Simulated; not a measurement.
# TeMoS monolayer, Janus: optical mode 6 A1 to A' against strain, fitted and tested on a withheld row

System: TeMoS monolayer, Janus, 1 Mo, 1 S and 1 Te in the cell.

Method: DFT PBEsol, scalar-relativistic, plane waves, PAW; PAW set soft_1. Settings shared by all rows: cutoff 420 eV, 9×9×1 k-mesh. The width is clamped, so the contraction across the strain that a free sheet shows is left out. These are harmonic frequencies at zero temperature: anharmonic shifts, linewidths and thermal expansion are left out. Spin-orbit coupling is left out, which can matter for the heavy elements here. The starting cell was built on a prototype and not taken from a measurement. The PAW files were made for PBE; the program adapts parts of them to the functional of the run, but their partial waves stay those of PBE, an approximation that was not tested in this session. Only the zone centre was solved, so an instability at another wavevector cannot show here.

Optical modes are counted from below at rest and tracked from member to member by their patterns, and modes that stay within 0.3 cm⁻¹ of each other stand once; the cell is clamped and the atoms are relaxed.

The table, with one value held back:

| strain (%) | optical mode 6 A1 to A' (cm⁻¹) |
| --- | --- |
| -3 | 424.27 |
| -2 | 421.83 |
| -1 | 419.38 |
| 0 | 416.91 |
| 1 | 414.44 |
| 2 | 411.95 |
| 3 | ? |
| 4 | 406.89 |
| 5 | 404.30 |

Q: Choose a law, fit it, and give the withheld optical mode 6 A1 to A' (strain = 3 %).

**Law.** A mode that keeps its pattern shifts smoothly with strain, linearly at first; a cubic holds the slope and its change. In symbols, ω = c0 + c1 x + c2 x² + c3 x³, x in %, with optical mode 6 A1 to A' in cm⁻¹.

**Fit.** Least squares on 8 rows gives c0 = 416.916, c1 = -2.4656, c2 = -0.007028 and c3 = -8.7442e-4.

| strain (%) | computed | fit | computed − fit |
| --- | --- | --- | --- |
| -3 | 424.27 | 424.273 | -0.003 |
| -2 | 421.83 | 421.826 | 0.004 |
| -1 | 419.38 | 419.375 | 0.005 |
| 0 | 416.91 | 416.916 | -0.006 |
| 1 | 414.44 | 414.442 | -0.002 |
| 2 | 411.95 | 411.950 | 0.000 |
| 4 | 406.89 | 406.885 | 0.005 |
| 5 | 404.30 | 404.303 | -0.003 |

At zero strain the mode shifts by -2.47 cm⁻¹, or -0.591 %, for each percent of strain.

**Prediction.** At strain = 3 % the law predicts 409.432 cm⁻¹. The computed value is 409.44 cm⁻¹, 0.008 above the prediction (under 0.1 % of it). The row lies between fitted rows, so this is an interpolation. The miss is 2 times the rms residual of the fit, 0.004.

Measured cost of this study's runs, whether or not they are used above (PBEsol, TeMoS, 3 atoms, k-mesh 9×9×1, cutoff 420 eV), all on 4 threads of Intel Xeon 6975P-C (Granite Rapids), shared host:

| run | runs | wall time |
| --- | --- | --- |
| cell relaxation | 3 | 4.1 to 9.1 s each |
| DFPT phonons | 9 | 19 to 31 s each |
| relaxation of atoms | 8 | 11 to 16 s each |

[Hosts, paths, dates, database ids (printed as entryN), source tags and the programs' standing remarks are cut or masked in the printed files.]
